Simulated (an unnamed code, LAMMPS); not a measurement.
# Amorphous carbon (100 atoms): a short ab initio trajectory, part 2 of 2

How do the atoms of amorphous carbon (100 atoms) move, and what local order do they keep?

unnamed code; Kohn-Sham DFT, RPBE, PAW (set soft_2), plane waves.

The cell: 100 C. The quench rate of 100 K/ps is orders of magnitude faster than experiment. The starting topology of bonds comes from the classical model. Sampling is at Γ alone, for a cell whose shortest periodic width is 10 Å.

So far: The starting structure; Making the structure; Dynamics started at 300 K.

### Step 3. Dynamics started at 300 K (continued)

Rows from the run:

```tsv
time (fs)	T (K)	potential (meV/atom)	conserved (meV/atom)
0.0	300	0.0	0.00
13.0	548	-32.0	-0.21
26.0	603	-39.0	-0.15
39.0	740	-56.7	-0.33
52.0	705	-52.1	-0.31
65.0	688	-49.9	-0.29
78.0	697	-51.1	-0.33
91.0	677	-48.6	-0.30
105.0	747	-57.5	-0.31
118.0	719	-53.9	-0.37
131.0	619	-41.1	-0.23
144.0	702	-51.8	-0.26
157.0	657	-46.0	-0.33
170.0	703	-51.9	-0.30
183.0	716	-53.5	-0.35
196.0	844	-69.9	-0.30
```

Mean square displacement from the first frame to the last: C 0.11 Å².

Mean square displacement against time lag:

```tsv
time lag (fs)	mean square displacement (Å²)
1.0	1.4e-4
5.0	0.00335
9.0	0.00973
13.0	0.0174
21.0	0.0317
25.0	0.0378
29.0	0.0434
33.0	0.0488
37.0	0.0537
41.0	0.0580
45.0	0.0617
53.0	0.0684
57.0	0.0718
61.0	0.0749
65.0	0.0776
69.0	0.0795
73.0	0.0805
77.0	0.0806
85.0	0.0793
89.0	0.0781
93.0	0.0766
98.0	0.0747
```

Over the second half of 196 fs the temperature averages 699 K with swings of 50 K r.m.s. The conserved energy stays within 0.47 meV/atom, peak to peak. The atoms reach a mean square displacement of 0.11 Å² at the end; the farthest move is 0.90 Å. The mean temperature of 699 K lies well off the 300 K of the input: without a thermostat, the energy that the start releases heats the cell. The count of bonds goes from 145 in the first frame to 146 in the last, by one set of cutoffs: 3 pairs passed out of them and 4 came within. The run spans 0.20 ps, too short for its means to be equilibrium values.

### Step 4. Distances and neighbours late in the run

The g(r) is a mean over the second half; what follows it is taken at the last frame.

Density 1.74 g/cm³, 11.48 Å³ an atom.

Mean of 14 frames. Pair distribution function in bins of 0.2 Å:

```tsv
r (Å)	total
1.10	0.03
1.30	1.12
1.50	4.12
1.70	0.72
1.90	0.08
2.10	0.08
2.30	0.48
2.50	1.81
2.70	1.45
2.90	0.66
3.10	0.69
3.30	0.89
3.50	1.15
3.70	1.23
3.90	1.15
4.10	0.86
4.30	0.80
4.50	0.91
4.70	1.15
4.90	1.11
5.10	0.99
```

Bonds by pair of elements; cutoffs follow the first minimum of g(r), held within bounds set by covalent radii, and pairs that aren't listed don't count as bonded:

```tsv
pair A-B	cutoff (Å)	bonds	mean length (Å)	spread (Å)	shortest (Å)	B about A	A about B
C-C	1.85	146	1.49	0.104	1.20	2.92	2.92
```

How many atoms have how many bonded neighbours:

```tsv
element	mean	2	3	4
C	2.92	13	82	5
```

Bond angles, per cent of each kind in bins of 5°:

```tsv
angle (°)	C-C-C
80–85	1.7
85–90	0.7
90–95	1.4
95–100	3.1
100–105	4.2
105–110	10.7
110–115	15.2
115–120	15.6
120–125	17.6
125–130	14.5
130–135	4.8
135–140	4.5
140–145	1.0
145–150	1.0
150–155	0.7
155–160	0.7
160–165	0.7
165–170	1.4
170–175	0.3
```

Bond angles (no mean is given where the spread exceeds 20°):

```tsv
angle	count	mean (°)	spread (°)
C-C-C	289	120	14.5
```

Bond length by coordination (bonds to H left out):

```tsv
element	coordination	atoms	mean bond length (Å)
C	2	13	1.37
C	3	82	1.50
C	4	5	1.64
```

Rings of the network by King's shortest-path rule, up to 12 atoms, one path for each pair of neighbours; H, halogens, alkali and alkaline-earth atoms are left out, and the last column divides by all other atoms, bonded or not:

```tsv
ring size (atoms)	rings	per network atom
4	2	0.02
5	8	0.08
6	4	0.04
7	3	0.03
8	15	0.15
9	12	0.12
10	6	0.06
11	12	0.12
12	7	0.07
```

With the cutoffs above, 82 % of C atoms have 3 bonded neighbours. The C-C-C angle averages 120° with a spread of 14°. Read as hybridisation, 5 % of the carbon is sp3 and 82 % sp2. Bonds at C atoms with 2 neighbours average 1.37 Å, against 1.64 Å at those with 4. Rings of 8 atoms are the most common (22 % of those counted); sizes run from 4 to 12, where the search stops.

### Step 5. Single point at the last frame

The last frame is solved again with fuller output, to read the electronic structure of a thermally displaced geometry.

The input, input.yaml:

```yaml
crystal:
  lattice:
    - [10.4695, 0.0, 0.0]
    - [0.0, 10.4695, 0.0]
    - [0.0, 0.0, 10.4695]
  atoms:
    - { symbol: C, position: [0.73673, 0.11782, 0.48778] }
    - { symbol: C, position: [0.48824, 0.50665, 0.22001] }
    - { symbol: C, position: [0.59724, 0.61832, 0.90727] }
    - { symbol: C, position: [0.96869, 0.02097, 0.47557] }
    - { symbol: C, position: [0.16649, 0.0545, 0.35872] }
    - { symbol: C, position: [0.91184, 0.38238, 0.44709] }
    - { symbol: C, position: [0.65088, 0.74519, 0.82988] }
    - { symbol: C, position: [0.22108, 0.75388, 0.65921] }
    - { symbol: C, position: [0.39698, 0.11156, 0.71547] }
    - { symbol: C, position: [0.97819, 0.84925, 0.82944] }
    - { symbol: C, position: [0.26602, 0.39199, 0.17862] }
    - { symbol: C, position: [0.24929, 0.47581, 0.54838] }
    - { symbol: C, position: [0.20318, 0.78433, 0.42405] }
    - { symbol: C, position: [0.91073, 0.70155, 0.48665] }
    - { symbol: C, position: [0.62204, 0.22393, 0.67761] }
    - { symbol: C, position: [0.26035, 0.83434, 0.55157] }
    - { symbol: C, position: [0.45755, 0.63689, 0.9116] }
    - { symbol: C, position: [0.11297, 0.29134, 0.78131] }
    - { symbol: C, position: [0.31906, 0.5735, 0.38202] }
    - { symbol: C, position: [0.07777, 0.99086, 0.07139] }
    - { symbol: C, position: [0.11296, 0.10909, 0.06327] }
    - { symbol: C, position: [0.64896, 0.22039, 0.55091] }
    - { symbol: C, position: [0.38024, 0.01498, 0.44386] }
    - { symbol: C, position: [0.65863, 0.43719, 0.36112] }
    - { symbol: C, position: [0.13195, 0.35164, 0.1062] }
    - { symbol: C, position: [0.7497, 0.54709, 0.59916] }
    - { symbol: C, position: [0.93956, 0.36141, 0.93429] }
    - { symbol: C, position: [0.8481, 0.57175, 0.49419] }
    - { symbol: C, position: [0.40389, 0.49873, 0.10582] }
    - { symbol: C, position: [0.53975, 0.77808, 0.72946] }
    - { symbol: C, position: [0.03279, 0.8763, 0.03442] }
    - { symbol: C, position: [0.3652, 0.4773, 0.65775] }
    - { symbol: C, position: [0.82021, 0.46758, 0.37004] }
    - { symbol: C, position: [0.26849, 0.44182, 0.4071] }
    - { symbol: C, position: [0.91336, 0.25152, 0.45133] }
    - { symbol: C, position: [0.96622, 0.51875, 0.14569] }
    - { symbol: C, position: [0.9327, 0.73391, 0.23807] }
    - { symbol: C, position: [0.61671, 0.46838, 0.22329] }
    - { symbol: C, position: [0.76219, 0.88933, 0.24857] }
    - { symbol: C, position: [0.28693, 0.09819, 0.36627] }
    - { symbol: C, position: [0.46249, 0.53538, 0.35203] }
    - { symbol: C, position: [0.07357, 0.19542, 0.70361] }
    - { symbol: C, position: [0.40581, 0.70481, 0.78953] }
    - { symbol: C, position: [0.97725, 0.97785, 0.6222] }
    - { symbol: C, position: [0.12286, 0.5299, 0.56971] }
    - { symbol: C, position: [0.65344, 0.48908, 0.90914] }
    - { symbol: C, position: [0.07809, 0.83953, 0.3871] }
    - { symbol: C, position: [0.4819, 0.20079, 0.38851] }
    - { symbol: C, position: [0.0843, 0.82601, 0.91823] }
    - { symbol: C, position: [0.01308, 0.41369, 0.06461] }
    - { symbol: C, position: [0.83998, 0.48892, 0.21317] }
    - { symbol: C, position: [0.34781, 0.9374, 0.55724] }
    - { symbol: C, position: [0.02727, 0.63987, 0.17183] }
    - { symbol: C, position: [0.87987, 0.13064, 0.46741] }
    - { symbol: C, position: [0.72904, 0.8664, 0.83524] }
    - { symbol: C, position: [0.84336, 0.80927, 0.17607] }
    - { symbol: C, position: [0.98299, 0.85445, 0.67904] }
    - { symbol: C, position: [0.70285, 0.96549, 0.32754] }
    - { symbol: C, position: [0.07454, 0.97043, 0.39418] }
    - { symbol: C, position: [0.33308, 0.36887, 0.06733] }
    - { symbol: C, position: [0.85621, 0.85858, 0.91223] }
    - { symbol: C, position: [0.35079, 0.22291, 0.33893] }
    - { symbol: C, position: [0.99477, 0.36579, 0.79903] }
    - { symbol: C, position: [0.19828, 0.75564, 0.91566] }
    - { symbol: C, position: [0.28875, 0.35213, 0.31366] }
    - { symbol: C, position: [0.75095, 0.2135, 0.86995] }
    - { symbol: C, position: [0.5023, 0.06791, 0.43174] }
    - { symbol: C, position: [0.72111, 0.45575, 0.14082] }
    - { symbol: C, position: [0.16692, 0.22382, 0.06792] }
    - { symbol: C, position: [0.56579, 0.34417, 0.72424] }
    - { symbol: C, position: [0.42301, 0.60003, 0.6682] }
    - { symbol: C, position: [0.61197, 0.58652, 0.54407] }
    - { symbol: C, position: [0.53012, 0.65636, 0.62621] }
    - { symbol: C, position: [0.53717, 0.92254, 0.71037] }
    - { symbol: C, position: [0.91539, 0.41921, 0.69001] }
    - { symbol: C, position: [0.66296, 0.43699, 0.77532] }
    - { symbol: C, position: [0.59482, 0.28357, 0.42677] }
    - { symbol: C, position: [0.36443, 0.60983, 0.01725] }
    [... 16 atom lines left out ...]
    - { symbol: C, position: [0.26977, 0.74638, 0.79174] }
    - { symbol: C, position: [0.10908, 0.66463, 0.62526] }
    - { symbol: C, position: [0.7991, 0.32037, 0.93603] }
    - { symbol: C, position: [0.65611, 0.98367, 0.77301] }
    - { symbol: C, position: [0.57103, 0.53143, 0.43671] }
    - { symbol: C, position: [0.23593, 0.27073, 0.83976] }
kpoints:
  mp_grid: { grid: [1, 1, 1] }
hamiltonian:
  xc: rpbe
scf:
  occupations: { method: fermi_dirac, width: 0.05 }
output:
  forces: true
  stress: true
  populations: true
  dos:
    method: { smearing: { sigma: 0.15 } }
    de: 0.1
    projected: { site_lists: { C: [C] } }
  eigenvalues: true
  write_density: true
  write_potential: true
  volumetric_format: npy
```

Started as:

```console
> dft run input.yaml --threads 4 --pin off --max-ram 8192MiB --backend cpu --events-out ev --progress --plain --runs-dir out
```

Numbers of over 12 decimals in the logs are rounded to 6 here.

Output:

```text
[...]
Crystal: 100 atoms, lattice volume = 1147.566 Å³
Basis set: ecut = 420 eV, 22575 PW (Γ), exchange–correlation on 144×144×144 points (8 copies of the dense FFT grid, shifted against one another)
Bands: 300, of which v1, the nominal top of the filled ones, is band 200 counted from 1 (199 counted from 0)
Symmetry: 1 space group operations
[...]
k-points: 1
[...]
SCF iter   1: F=—  HF=-25127.722387 eV  |F-HF|=—  |Δ(HF+E_count)|=         —  Δρ=1.41e-2  dr2=6.66e0  ethr=1.77e-3  ⟨swp⟩=6.0  Hψ=1319  notcnv=0  defer=66
[...]
SCF iter  13: F=-25127.004444 eV  HF=-25127.004444 eV  |F-HF|=4.89e-8  |Δ(HF+E_count)|=   5.68e-9  Δρ=2.46e-6  dr2=9.42e-8  ethr=2.50e-11  ⟨swp⟩=27.0  Hψ=2808  notcnv=0
SCF 1 converged in 13 iterations: F = -25127.004444 eV  dr2 = 9.42e-8
[...]
WARN: The input density's exchange-correlation potential varies sharply where the density is thin. Do not read a vacuum level from v_tot or v_xc, or from such a field of the output density. On a cell that repeats whose density bears no net charge and no dipole along the vacuum's axis use v_es (v_loc + v_h of the components); [...]
SCF converged after 13 iterations
Free energy (F): -25127.004444 eV
[...]
Internal energy: -25126.824224 eV  (E = F + TS)
E sigma→0 (E₀):  -25126.914334 eV
Entropy (-TS):   -0.180220 eV (-1.802 meV/atom)
Fermi energy:    4.369158 eV
[...]
--- Forces (eV/Å), atoms counted from 1 ---
  atom   1  C     -1.89884372    -0.07022542     1.11652671
  atom   2  C      0.92389040    -0.89871947     0.52700333
  atom   3  C     -0.91189549     2.22027324    -1.27220687
  atom   4  C     -0.03162349    -0.86303659     2.20374635
  atom   5  C      0.17863248     0.37157692     0.12378243
  atom   6  C      0.50513778    -2.72230666     0.29460143
  atom   7  C     -1.52192335     1.81320216    -0.88975144
  atom   8  C     -0.95426658     0.36944977     0.29052908
  atom   9  C     -0.34066020    -0.94157308    -0.80792994
  atom  10  C      0.64354778    -0.30858743     0.19344414
  atom  11  C     -2.11404211     0.15059468     1.26383497
  atom  12  C      0.06317110    -1.02193400     0.44276041
  atom  13  C      0.17596941    -2.01589283    -1.56968335
  atom  14  C      1.86932803    -0.63773597    -0.08251155
[...]
atom  99  C      0.79124637    -2.13148139    -2.61736229
  atom 100  C      0.72708451     0.96530439    -0.07399607
  max |Σ_I F_I| component: 7.45e-5 eV/Å
--- Stress (GPa, compression-positive) ---
      -12.185132      -2.686769      -3.444940
       -2.686769     -10.519470       0.858950
       -3.444941       0.858951     -11.694078
  P = ⅓ Tr σ = -11.4662 GPa (-114.662 kbar)
--- Band table (eV) ---
[...]
--- Löwdin populations: 100 sites ---
  site symbol       q [e]
     0      C      3.9296
     1      C      3.9839
     2      C      4.0099
[...]
99      C      3.9867
  spilling = 0.009601 (of n_electrons = 400.000000)
```

The job ended after 19 s (4 threads of Arm Neoverse V1, shared host; peak memory 1.3 GiB; 74 s of CPU time).

The program notes that the exchange-correlation potential is rough where the density is thin.

The run gave:

```
free energy                             : -25127.0044 eV
free energy per atom                    : -251.2700 eV/atom
SCF cycles                              : 13
pressure                                : -11.47 GPa
r.m.s. force component                  : 1.454 eV/Å
longest force                           : 6.472 eV/Å
Fermi energy                            : 4.369 eV
levels partly filled by over 2 per cent : 4
spilling of the projection              : 0.009601
```

Neighbours are counted within 1.85 Å (C-C), the cutoffs taken from the dynamics.

Length of the force by element and coordination:

```tsv
element	coordination	atoms	mean length of the force (eV/Å)	spread	least	most
C	all	100	2.23	1.17	0.145	6.47
C	2	13	2.87	2.08	0.145	6.47
C	3	82	2.14	0.960	0.433	5.81
C	4	5	1.93	0.0914	1.83	2.05
```

The mean of these charges, 0.038 e, is only the charge that the projection spills.

Löwdin charges by element and coordination (they lack the spilled electrons, 0.038 e an atom on average):

```tsv
element	coordination	atoms	mean charge (e)	spread	least	most
C	all	100	0.0384	0.0262	-0.0448	0.126
C	2	13	0.0354	0.0355	-0.0448	0.100
C	3	82	0.0379	0.0247	-0.0177	0.126
C	4	5	0.0539	0.0134	0.033	0.0716
```

States in the cell by windows of 1 eV, zero at the Fermi level; the larger projections on atomic orbitals stand beside the total:

```tsv
from (eV)	to (eV)	total	C p	C s
-18	-17	16.1	4.0	11.9
-17	-16	13.3	3.7	9.5
-16	-15	18.6	6.4	12.0
-15	-14	20.1	8.4	11.4
-14	-13	15.7	7.6	7.9
-13	-12	15.6	8.6	6.9
-12	-11	15.4	9.6	5.6
-11	-10	18.5	13.2	5.1
-10	-9	18.8	14.8	3.8
-9	-8	25.0	21.8	2.8
-8	-7	30.0	27.3	2.4
-7	-6	32.2	30.1	1.9
-6	-5	27.3	25.7	1.4
-5	-4	26.4	25.0	1.2
-4	-3	27.0	25.7	1.1
-3	-2	26.4	25.3	1.0
-2	-1	22.5	21.6	0.9
-1	0	18.2	17.2	0.8
0	1	15.1	14.1	0.7
1	2	21.7	19.7	1.5
2	3	22.7	20.2	1.8
3	4	21.0	18.1	2.0
4	5	18.7	13.9	2.1
```

Between -20 and -18 eV lie 13 more states.

The levels nearest the highest filled one (over half full), pooled over k-points and spins:

```tsv
level less the highest filled one (eV)	occupation
-0.553	2
-0.479	2
-0.364	2.00
-0.282	2.00
-0.222	1.99
0	1.26
0.0912	0.429
0.124	0.248
0.187	0.078
0.311	0.007
0.550	0
0.825	0
```

Valence density in the ab plane at fractional z = 0.370, with atoms of C within 0.2 Å of it. It is the smooth field of the valence electrons, not physical close to the nuclei.

Values in e/Å³, 13 rows by 16 columns, each cell a mean:
```
0.9 1.6 0.8 0.2 0.1 0.2 0.2 0.1 0.1 0.2 0.9 1.3 0.5 0.1 0.1 0.2
0.9 1.7 0.7 0.2 0.1 0.0 0.0 0.0 0.0 0.0 0.1 0.3 0.2 0.1 0.1 0.2
1.5 1.3 1.0 1.0 0.4 0.1 0.0 0.0 0.0 0.0 0.0 0.0 0.0 0.1 0.5 1.3
0.7 0.2 0.4 1.4 1.2 0.3 0.0 0.0 0.0 0.0 0.0 0.0 0.0 0.1 0.6 1.3
0.1 0.0 0.2 1.2 1.9 1.0 0.3 0.2 0.1 0.1 0.0 0.0 0.0 0.1 0.1 0.2
0.0 0.0 0.1 0.4 1.4 1.7 1.2 1.3 1.1 0.6 0.2 0.1 0.2 0.3 0.1 0.0
0.0 0.0 0.1 0.5 1.3 0.9 0.6 1.1 0.9 0.9 1.2 0.8 1.1 1.4 0.5 0.1
0.1 0.0 0.1 0.7 1.8 0.9 0.2 0.1 0.1 0.6 1.4 1.1 0.8 1.1 0.7 0.3
0.1 0.0 0.0 0.3 1.0 0.7 0.2 0.1 0.2 0.6 0.6 0.2 0.1 0.2 0.4 0.3
0.1 0.0 0.0 0.1 0.5 1.1 1.0 0.9 0.9 0.9 0.4 0.1 0.0 0.1 0.4 0.3
0.0 0.0 0.1 0.2 0.8 1.4 1.2 1.5 1.2 0.4 0.1 0.1 0.1 0.2 0.3 0.2
0.1 0.3 0.9 1.5 1.7 1.3 0.4 0.7 0.8 0.3 0.3 0.2 0.1 0.1 0.2 0.1
0.5 1.3 1.8 1.3 0.9 0.8 0.6 0.5 0.5 0.5 1.1 1.0 0.3 0.1 0.1 0.2
```
Columns run along a (10.5 Å), rows up along b (10.5 Å). Atoms in or near the plane, at fractional coordinates: C at (0.17, 0.05), C at (0.32, 0.57), C at (0.66, 0.44), C at (0.82, 0.47), C at (0.29, 0.10), C at (0.46, 0.54), C at (0.08, 0.84), C at (0.48, 0.20), C at (0.24, 0.67), C at (0.96, 0.76).

Electrostatic potential energy in the ab plane at fractional z = 0.370, with atoms of C within 0.2 Å of it. With pseudopotentials it is smooth inside the atoms' cores, unlike the true potential.

Ten even steps from '_' (-56 eV) to '@' (9 eV), each cell a mean:
```
##::__::##%%@@@@@@@@@@@@@@@@@@@@@@@@%%++::==%%@@@@@@@@@@@@
%%++--**%%@@@@@@@@@@@@@@@@@@@@@@@@@@@@##++**@@@@@@@@@@@@@@
%%++--++%%@@@@@@@@@@@@@@@@@@@@@@@@@@@@@@@@@@@@@@@@@@@@@@@@
##::__::##%%%%@@@@@@@@@@@@@@@@@@@@@@@@@@@@@@@@@@@@@@@@@@%%
**==::==##****%%@@@@@@@@@@@@@@@@@@@@@@@@@@@@@@@@@@@@%%==--
--##%%%%%%****##@@@@@@@@@@@@@@@@@@@@@@@@@@@@@@@@@@@@++____
**%%@@@@@@%%++==**%%@@@@@@@@@@@@@@@@@@@@@@@@@@@@@@@@##--::
@@@@@@@@@@##..__::##@@@@@@@@@@@@@@@@@@@@@@@@@@@@@@@@@@%%%%
@@@@@@@@@@%%--..--**##@@@@@@@@@@@@@@@@@@@@@@@@@@@@@@@@@@@@
@@@@@@@@@@@@%%**::__::####**##%%@@@@@@@@@@@@@@@@@@@@@@@@@@
@@@@@@@@@@@@@@##::__::##--__..**####%%@@@@@@@@%%%%@@@@@@@@
@@@@@@@@@@@@@@%%****##%%==..::**########%%%%##----**@@@@@@
@@@@@@@@@@@@##====##%%@@%%####%%%%##--..==##++____==%%@@@@
@@@@@@@@@@@@##--::**%%@@@@@@@@@@@@**..__::####::::**%%@@@@
@@@@@@@@@@@@%%**++##%%@@@@@@@@@@@@%%++==**%%@@%%%%%%%%%%@@
@@@@@@@@@@@@@@##++**%%@@@@@@@@@@%%%%%%%%@@@@@@@@@@@@%%@@@@
@@@@@@@@@@@@@@%%####%%%%@@@@@@%%##**##@@@@@@@@@@@@@@@@@@@@
@@@@@@@@@@@@@@@@%%++==**%%##**####**##@@@@@@@@@@@@@@%%%%@@
@@@@@@@@@@@@@@@@##--__--**..__==%%%%@@@@@@@@@@@@@@@@@@@@@@
@@@@@@@@@@@@@@%%##**==****::..==%%@@@@@@@@@@@@@@@@@@@@@@@@
@@@@@@@@%%%%%%==::--##%%%%##**%%@@@@@@@@@@@@@@@@@@@@@@@@@@
@@@@@@##----++::__..**%%@@%%####%%@@@@@@@@@@@@@@@@@@@@@@@@
@@%%%%++____==++--++##%%%%%%####%%%%####%%@@@@@@@@@@@@@@@@
%%++--==----**%%%%%%%%%%%%@@%%%%@@%%##++++##%%@@@@@@@@@@@@
```
Columns run along a (10.5 Å; values clipped at the 3rd and 97th percentile), rows up along b (10.5 Å). Atoms in or near the plane, at fractional coordinates: C at (0.17, 0.05), C at (0.32, 0.57), C at (0.66, 0.44), C at (0.82, 0.47), C at (0.29, 0.10), C at (0.46, 0.54), C at (0.08, 0.84), C at (0.48, 0.20), C at (0.24, 0.67), C at (0.96, 0.76).

Löwdin charges run from -0.04 to +0.13 e, about a mean that is the spilled charge alone. Within 0.4 eV of the Fermi level the largest share is C p (95 % of the projected weight).

A closer look about C66, which has 2 bonded neighbours where the commonest count for C is 3: 13 atoms, nearest first, numbered in the order of the input, with positions taken from that point.

```tsv
atom	x	y	z	distance (Å)	bonds	Löwdin charge (e)	Fx	Fy	Fz (eV/Å)
C66	0.00	0.00	0.00	0.00	2	0.05	0.10	0.06	0.08
C81	-0.62	-0.84	-0.92	1.39	3	0.01	-0.79	0.30	0.40
C97	0.50	1.12	0.69	1.41	3	0.04	0.94	-0.95	0.27
C15	-1.35	0.11	-2.01	2.43	3	0.05	1.11	0.03	0.41
C27	1.97	1.55	0.67	2.60	3	0.02	-0.51	0.24	0.09
C79	-0.31	2.24	1.41	2.67	3	0.04	-1.24	-0.80	-2.01
C76	-0.92	2.34	-0.99	2.70	3	0.03	-0.95	-1.11	0.09
C98	-0.99	-2.41	-1.01	2.79	3	0.03	-0.90	-1.74	0.08
C70	-1.94	1.37	-1.53	2.82	3	0.03	0.79	2.10	0.59
C46	-1.02	2.89	0.41	3.09	3	0.05	0.99	0.58	0.63
C63	2.55	1.59	-0.74	3.10	3	0.06	-2.23	1.48	1.26
C89	0.30	2.72	-1.80	3.28	3	0.03	0.45	-2.16	1.41
C75	1.72	2.15	-1.88	3.34	3	0.02	0.74	0.60	2.12
```

The column of bonds counts only the pairs C-C within 1.85 Å; other neighbours, such as metal atoms beside each other in a compound, aren't counted, and periodic images can show an atom twice.

### Step 6. Summary of results

| Quantity | Value |
| --- | --- |
| mean temperature, second half | 699 K |
| temperature swing, second half | 49.5 K |
| mean pressure, second half | -12.88 GPa |
| slope of the conserved energy against time, by least squares | -0.1077 meV/atom/ps |
| free energy per atom | -251.2700 eV/atom |
| pressure | -11.47 GPa |
| r.m.s. force component | 1.454 eV/Å |
| wall time of the 2 DFT runs | 23 min |

Over the second half of 196 fs the temperature averages 699 K with swings of 50 K r.m.s. The conserved energy stays within 0.47 meV/atom, peak to peak. The mean temperature of 699 K lies well off the 300 K of the input: without a thermostat, the energy that the start releases heats the cell. The count of bonds goes from 145 in the first frame to 146 in the last, by one set of cutoffs: 3 pairs passed out of them and 4 came within. The run spans 0.20 ps, too short for its means to be equilibrium values. With the cutoffs above, 82 % of C atoms have 3 bonded neighbours. Read as hybridisation, 5 % of the carbon is sp3 and 82 % sp2.

Counting bands leaves a spacing of only 0.091 eV (at Γ alone), which the smearing bridges: 4 levels are partly filled by over 2 %, so a gap, if any, is small at this level.

What to keep in mind: The network of bonds at the start is that of the classical potential that made the cell; in DFT 3 of its 145 bonded pairs passed out of the cutoffs and 4 came within them. The pressure of -11 GPa is that of one thermal frame at a volume set beforehand, without the kinetic term.

[Logs are printed without paths, hosts, clocks, repeated set-up lines and the standing remarks that a program may print on its own settings, such as how far it seeks lower states.]

[Hosts, paths, dates, database ids (printed as entryN), source tags and the programs' standing remarks are cut or masked in the printed files.]
